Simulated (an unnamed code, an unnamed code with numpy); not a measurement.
# Calculated records

```xyz
8
Lattice="3.182 0.000 0.000 -1.591 2.755 0.000 0.000 0.000 10.378" Properties=species:S:1:pos:R:3 pbc="T T T" subject="Band extrema and thermoelectric coefficients of GaN (4H polytype, cell built by hand)" method="DFT r2SCAN, scalar-relativistic, plane waves, PAW; PAW set soft_1" program="unnamed code and the unnamed code with numpy post-processing" settings_of_one_run="cutoff 600 eV, 9×9×4 k-mesh, fixed occupations, PAW set soft 1" cost="5 runs, 5.8 min in all on 4 threads of Intel Xeon at 2.50GHz (Skylake/Cascade Lake), shared host (the runs of this entry)" notes="Semilocal functionals usually give gaps that are too small, and light masses that are too light along with them. Spin–orbit coupling is left out, which can shift and split bands of the heavier elements. The cell was built by hand with ideal stacking and relaxed free-standing, without a substrate." gap="2.258 eV, direct" valence_band_maximum="Γ" conduction_band_minimum="Γ" electron_masses_m="0.171, 0.179, 0.179" hole_masses_along_100_from_the_top_branch_down_m="2.19, 0.172, 0.821" hole_masses_along_001_from_the_top_branch_down_m="1.98, 1.98, 0.147" seebeck_coefficient_at_300_k_p_type_1e19_cm_minus3_x_y_z="412, 412, 432 µV/K"
Ga    1.591    0.918   -0.001
Ga    0.000    0.000    2.591
Ga    0.000    1.837    5.188
Ga    0.000    0.000    7.779
N     1.591    0.918    1.949
N     0.000    0.000    4.542
N     0.000    1.837    7.138
N     0.000    0.000    9.730
```

[Launcher and loader lines and one remark on files are left out of these logs.]

[Logs are printed without paths, hosts, clocks, repeated set-up lines and the standing remarks that a program may print on its own settings, such as how far it seeks lower states.]

[Hosts, paths, dates, database ids (printed as entryN), source tags and the programs' standing remarks are cut or masked in the printed files.]
